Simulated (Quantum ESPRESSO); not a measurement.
# Si (6H polytype, cell built by hand): band edges, effective masses and transport, part 5 of 7

How do electrons and holes move in Si (6H polytype, cell built by hand)? Find the band edges, their curvature and the transport coefficients against doping.

Quantum ESPRESSO 7.5; DFT PBEsol, scalar-relativistic, plane waves, GBRV ultrasoft pseudopotentials.

So far, gap on the ground-state mesh (eV): step 2 (a first look on a coarse mesh) 0.449; step 3 (relaxing the structure) 0.465. The relaxed cell has a = 3.835, c = 18.857 Å (conventional setting).

This is not the structure that Si takes at ambient pressure and room temperature (diamond type); it is a model or a phase of other conditions.

## 6. Bands along a path

The levels are followed along a path through the zone.

A path through the symmetry points, for the eye.

The input, bands.in:

```
 &control
  verbosity = 'high'
    calculation='bands',
    prefix='x',
    outdir='./tmp',
    pseudo_dir='./pseudo',
 /
 &system
  nbnd = 42
    ibrav=0,
    nat=12,
    ntyp=1,
    ecutwfc=40.0,
    ecutrho=240.0,
    occupations='fixed',
 /
 &electrons
  diago_full_acc = .true.
  diago_thr_init = 1.0d-9
    conv_thr=1.0d-12,
    mixing_beta=0.7,
    electron_maxstep=100,
 /
ATOMIC_SPECIES
 Si     28.0850  Si.upf
CELL_PARAMETERS angstrom
     3.834985498    0.000000000    0.000000000
    -1.917492749    3.321194864    0.000000000
     0.000000000    0.000000000   18.856666683
ATOMIC_POSITIONS crystal
 Si     0.000000000   0.000000000   0.687181214
 Si     0.333333333   0.666666667   0.854600798
 Si     0.666666667   0.333333333   0.020801459
 Si     0.000000000   0.000000000   0.187181214
 Si     0.666666667   0.333333333   0.354600798
 Si     0.333333333   0.666666667   0.520801459
 Si     0.000000000   0.000000000   0.812818786
 Si     0.333333333   0.666666667   0.979198541
 Si     0.666666667   0.333333333   0.145399202
 Si     0.000000000   0.000000000   0.312818786
 Si     0.666666667   0.333333333   0.479198541
 Si     0.333333333   0.666666667   0.645399202
K_POINTS crystal
 75
   0.000000000  0.000000000  0.000000000 1
   0.062500000  0.000000000  0.000000000 1
   0.125000000  0.000000000  0.000000000 1
   0.187500000  0.000000000  0.000000000 1
   0.250000000  0.000000000  0.000000000 1
   0.312500000  0.000000000  0.000000000 1
   0.375000000  0.000000000  0.000000000 1
   0.437500000  0.000000000  0.000000000 1
      [... 67 more points cut here ...]
```

On the command line:

```
OMP_NUM_THREADS=1 mpirun -n 4 pw.x -nk 4 -in bands.in > bands.out
```

Log:

```text
[banner, memory and clock lines left out]
Program PWSCF v.7.5

     Atomic positions and unit cell read from directory:
     ./tmp/x.save/

     Message from routine setup:
     using ibrav=0 with symmetry is DISCOURAGED, use correct ibrav instead

     G-vector sticks info

     bravais-lattice index     =            0
     lattice parameter (alat)  =       7.2471  a.u.
     unit-cell volume          =    1620.7634 (a.u.)^3
     number of atoms/cell      =           12
     number of atomic types    =            1
     number of electrons       =        48.00
     number of Kohn-Sham states=           42
     kinetic-energy cutoff     =      40.0000  Ry
     charge density cutoff     =     240.0000  Ry
     Exchange-correlation= SLA  PW   PSX  PSC
                           (   1   4  10   8   0   0   0)

     celldm(1)=   7.247072  celldm(2)=   0.000000  celldm(3)=   0.000000
     celldm(4)=   0.000000  celldm(5)=   0.000000  celldm(6)=   0.000000

     crystal axes: (cart. coord. in units of alat)
               a(1) = (   1.000000   0.000000   0.000000 )
               a(2) = (  -0.500000   0.866025   0.000000 )
               a(3) = (   0.000000   0.000000   4.917011 )

     reciprocal axes: (cart. coord. in units 2 pi/alat)
               b(1) = (  1.000000  0.577350 -0.000000 )
               b(2) = (  0.000000  1.154701  0.000000 )
               b(3) = (  0.000000 -0.000000  0.203376 )

     PseudoPot. # 1 for Si read from file:
     ./pseudo/Si.upf
     Pseudo is Ultrasoft + core correction, Zval =  4.0
     Using radial grid of  899 points,  6 beta functions with:
                l(1) =   0
                l(2) =   0
                l(3) =   1
                l(4) =   1
                l(5) =   2
                l(6) =   2
     Q(r) pseudized with  8 coefficients,  rinner =    0.900   0.900   0.900
                                                       0.900   0.900

     atomic species   valence    mass     pseudopotential
     Si                4.00    28.08500     Si( 1.00)

     24 Sym. Ops., with inversion, found (12 have fractional translation)

   Cartesian axes

     site n.     atom                  positions (alat units)
         1        Si     tau(   1) = (   0.0000000   0.0000000   3.3788777  )
         2        Si     tau(   2) = (  -0.0000000   0.5773503   4.2020817  )
         3        Si     tau(   3) = (   0.5000000   0.2886751   0.1022810  )
         4        Si     tau(   4) = (   0.0000000   0.0000000   0.9203721  )
         5        Si     tau(   5) = (   0.5000000   0.2886751   1.7435761  )
         6        Si     tau(   6) = (  -0.0000000   0.5773503   2.5607866  )
         7        Si     tau(   7) = (   0.0000000   0.0000000   3.9966391  )
         8        Si     tau(   8) = (  -0.0000000   0.5773503   4.8147302  )
         9        Si     tau(   9) = (   0.5000000   0.2886751   0.7149295  )
        10        Si     tau(  10) = (   0.0000000   0.0000000   1.5381335  )
        11        Si     tau(  11) = (   0.5000000   0.2886751   2.3562246  )
        12        Si     tau(  12) = (  -0.0000000   0.5773503   3.1734351  )

   Crystallographic axes

     site n.     atom                  positions (cryst. coord.)
         1        Si     tau(   1) = (  0.0000000  0.0000000  0.6871812  )
         2        Si     tau(   2) = (  0.3333333  0.6666667  0.8546008  )
         3        Si     tau(   3) = (  0.6666667  0.3333333  0.0208015  )
         4        Si     tau(   4) = (  0.0000000  0.0000000  0.1871812  )
         5        Si     tau(   5) = (  0.6666667  0.3333333  0.3546008  )
         6        Si     tau(   6) = (  0.3333333  0.6666667  0.5208015  )
         7        Si     tau(   7) = (  0.0000000  0.0000000  0.8128188  )
         8        Si     tau(   8) = (  0.3333333  0.6666667  0.9791985  )
         9        Si     tau(   9) = (  0.6666667  0.3333333  0.1453992  )
        10        Si     tau(  10) = (  0.0000000  0.0000000  0.3128188  )
        11        Si     tau(  11) = (  0.6666667  0.3333333  0.4791985  )
        12        Si     tau(  12) = (  0.3333333  0.6666667  0.6453992  )

     number of k points=    75
                       cart. coord. in units 2pi/alat
        k(    1) = (   0.0000000   0.0000000   0.0000000), wk =   0.0266667
        k(    2) = (   0.0625000   0.0360844   0.0000000), wk =   0.0266667
        k(    3) = (   0.1250000   0.0721688   0.0000000), wk =   0.0266667
        k(    4) = (   0.1875000   0.1082532   0.0000000), wk =   0.0266667
        k(    5) = (   0.2500000   0.1443376   0.0000000), wk =   0.0266667
        k(    6) = (   0.3125000   0.1804220   0.0000000), wk =   0.0266667
        [...]

                       cryst. coord.
        k(    1) = (   0.0000000   0.0000000   0.0000000), wk =   0.0266667
        k(    2) = (   0.0625000   0.0000000   0.0000000), wk =   0.0266667
        k(    3) = (   0.1250000   0.0000000   0.0000000), wk =   0.0266667
        k(    4) = (   0.1875000  -0.0000000   0.0000000), wk =   0.0266667
        k(    5) = (   0.2500000   0.0000000   0.0000000), wk =   0.0266667
        k(    6) = (   0.3125000  -0.0000000   0.0000000), wk =   0.0266667
        [...]

     Dense  grid:   101581 G-vectors     FFT dimensions: (  36,  36, 180)

     Smooth grid:    55505 G-vectors     FFT dimensions: (  30,  30, 144)

     Dynamical RAM for                 wfc:       4.44 MB

     Dynamical RAM for     wfc (w. buffer):       4.44 MB

     Dynamical RAM for           str. fact:       1.55 MB

     Dynamical RAM for           local pot:       0.00 MB

     Dynamical RAM for          nlocal pot:      22.82 MB

     Dynamical RAM for                qrad:       1.24 MB

     Dynamical RAM for          rho,v,vnew:       9.99 MB

     Dynamical RAM for           G-vectors:       6.24 MB

     Dynamical RAM for          h,s,v(r/c):       0.32 MB

     Dynamical RAM for          <psi|beta>:       0.14 MB

     Dynamical RAM for                 psi:       8.87 MB

     Dynamical RAM for                hpsi:       8.87 MB

     Dynamical RAM for                spsi:       8.87 MB

     Dynamical RAM for      wfcinit/wfcrot:       8.92 MB

     Dynamical RAM for           addusdens:      77.89 MB

     The potential is recalculated from file :
     ./tmp/x.save/charge-density

     Starting wfcs are   48 randomized atomic wfcs

     Band Structure Calculation
     Davidson diagonalization with overlap

     Computing kpt #:     1  of    19 on this pool

     Computing kpt #:     2  of    19 on this pool

     Computing kpt #:     3  of    19 on this pool

     Computing kpt #:     4  of    19 on this pool

     Computing kpt #:     5  of    19 on this pool

     Computing kpt #:     6  of    19 on this pool

     Computing kpt #:     7  of    19 on this pool

     Computing kpt #:     8  of    19 on this pool

     Computing kpt #:     9  of    19 on this pool

     Computing kpt #:    10  of    19 on this pool

     Computing kpt #:    11  of    19 on this pool

     Computing kpt #:    12  of    19 on this pool

     Computing kpt #:    13  of    19 on this pool

     Computing kpt #:    14  of    19 on this pool

     Computing kpt #:    15  of    19 on this pool

     Computing kpt #:    16  of    19 on this pool

     Computing kpt #:    17  of    19 on this pool

     Computing kpt #:    18  of    19 on this pool

     Computing kpt #:    19  of    19 on this pool

     ethr =  1.00E-09,  avg # of iterations = 45.5

     End of band structure calculation

          k = 0.0000 0.0000 0.0000 (  6941 PWs)   bands (ev):

    -5.8463  -5.4917  -5.4777  -4.4701  -4.4651  -3.5088  -0.8683   0.7603
     0.7820   3.7218   3.7313   4.9132   4.9132   5.1004   5.1004   5.1816
     5.1816   5.6918   5.6918   5.8047   5.8047   6.1200   6.2288   6.2288
     7.5112   7.6818   7.9186   8.3953   8.5500   8.5500   8.6612   8.7200
     8.9717   8.9717   9.3300   9.3300   9.4142   9.4142   9.5653   9.7703
     9.7703  10.0285

          k = 0.0625 0.0361 0.0000 (  6955 PWs)   bands (ev):

    -5.8005  -5.4462  -5.4323  -4.4250  -4.4203  -3.4628  -0.8432   0.7789
     0.8009   3.6972   3.7060   4.4812   4.6984   4.7800   4.7950   5.0076
     5.0684   5.3596   5.4775   5.6288   5.7225   5.8639   6.0489   6.1669
     7.8516   8.0071   8.2443   8.4635   8.6712   8.7751   8.7910   8.8723
     8.9034   9.0991   9.2345   9.4147   9.4263   9.6349   9.6682   9.9368
     9.9458  10.0422

          k = 0.1250 0.0722 0.0000 (  6947 PWs)   bands (ev):

    -5.6638  -5.3101  -5.2968  -4.2906  -4.2866  -3.3254  -0.7754   0.8209
     0.8431   3.5016   3.5217   3.6303   3.9479   4.0091   4.5186   4.7314
     4.7693   4.7990   4.8063   5.1084   5.4459   5.5033   5.8517   5.9920
     7.9942   8.0900   8.4018   8.6481   8.8013   8.9172   8.9740   9.2219
     9.3688   9.4618   9.4889   9.7232   9.7318   9.8995  10.1634  10.1830
    10.4073  10.7231

          k = 0.1875 0.1083 0.0000 (  6939 PWs)   bands (ev):

    -5.4381  -5.0855  -5.0735  -4.0695  -4.0671  -3.0989  -0.6944   0.8287
     0.8462   2.7350   2.8172   2.8810   3.3207   3.3674   3.9882   4.1955
     4.3496   4.4712   4.4806   4.5988   5.1902   5.2202   5.5563   5.7475
     7.5805   7.8874   7.9638   8.5542   8.6358   9.0555   9.2750   9.3131
     9.3842  10.0278  10.1674  10.2581  10.3492  10.4495  10.6064  10.6637
    10.9232  11.0947

     [... levels at further points cut ...]
          k = 0.3333 0.5774 0.0000 (  6879 PWs)   bands (ev):

    -2.6350  -2.6350  -2.5279  -2.5170  -2.4868  -2.4868  -0.8647  -0.8647
    -0.7236  -0.6473  -0.4364  -0.4364   1.4659   1.4659   1.6720   2.0776
     2.3409   2.3409   3.1772   3.1772   3.3572   4.0202   4.0987   4.0987
     7.5709   7.5709   7.5834   9.4015   9.5167   9.5167   9.5755   9.5755
     9.5807  11.8321  11.8321  11.8850  12.1760  12.1760  12.1899  12.3670
    12.3670  12.5616

     XML data file, pseudopotentials, collected wavefunctions
```

Elapsed: 2.2 min, on 4 MPI ranks of Arm Neoverse V1, shared host; peak memory 0.15 GiB.

The electronic bands at the labelled points (eV, zero at the Fermi or highest occupied level of the dense run; v1 is the highest filled band, c1 the lowest empty one):

```tsv
point	v4	v3	v2	v1	c1	c2	c3	c4
Γ	-0.42	-0.11	0.00	0.00	1.28	1.45	1.69	2.17
halfway	-1.30	-1.29	-0.99	-0.74	0.94	1.31	1.40	1.97
M	-1.87	-1.86	-1.79	-1.28	0.47	0.83	0.89	1.16
halfway	-2.40	-2.20	-2.06	-1.90	1.10	1.65	2.24	2.43
K	-2.87	-2.21	-2.13	-2.13	1.34	1.34	1.35	3.17
halfway	-1.88	-1.86	-1.55	-0.95	1.75	2.19	2.40	2.78
Γ	-0.42	-0.11	0.00	0.00	1.28	1.45	1.69	2.17
halfway	-0.30	-0.30	-0.04	-0.04	1.30	1.41	1.76	2.07
A	-0.15	-0.15	-0.15	-0.15	1.34	1.34	1.91	1.91
halfway	-1.23	-1.23	-0.91	-0.91	1.11	1.11	1.68	1.68
L	-1.85	-1.85	-1.46	-1.46	0.56	0.56	0.93	0.93
halfway	-2.56	-2.56	-1.80	-1.80	1.34	1.34	2.09	2.09
H	-2.53	-2.53	-2.28	-2.28	1.75	1.75	1.93	1.93
halfway	-2.00	-2.00	-1.07	-1.07	2.07	2.07	2.29	2.29
A	-0.15	-0.15	-0.15	-0.15	1.34	1.34	1.91	1.91
jump to L	-1.85	-1.85	-1.46	-1.46	0.56	0.56	0.93	0.93
halfway	-2.08	-1.77	-1.65	-1.33	0.49	0.69	0.91	1.13
M	-1.87	-1.86	-1.79	-1.28	0.47	0.83	0.89	1.16
jump to H	-2.53	-2.53	-2.28	-2.28	1.75	1.75	1.93	1.93
halfway	-2.76	-2.30	-2.20	-2.20	1.49	1.49	1.51	2.54
K	-2.87	-2.21	-2.13	-2.13	1.34	1.34	1.35	3.17
```

On this path the gap is indirect, 0.47 eV, with the valence top at Γ and the conduction bottom between Γ and M. The least direct gap is 1.28 eV.

[end of part 5 of 7]

[Launcher and loader lines and one remark on files are left out of these logs.]

[Logs are printed without paths, hosts, clocks, repeated set-up lines and the standing remarks that a program may print on its own settings, such as how far it seeks lower states.]

[Hosts, paths, dates, database ids (printed as entryN), source tags and the programs' standing remarks are cut or masked in the printed files.]
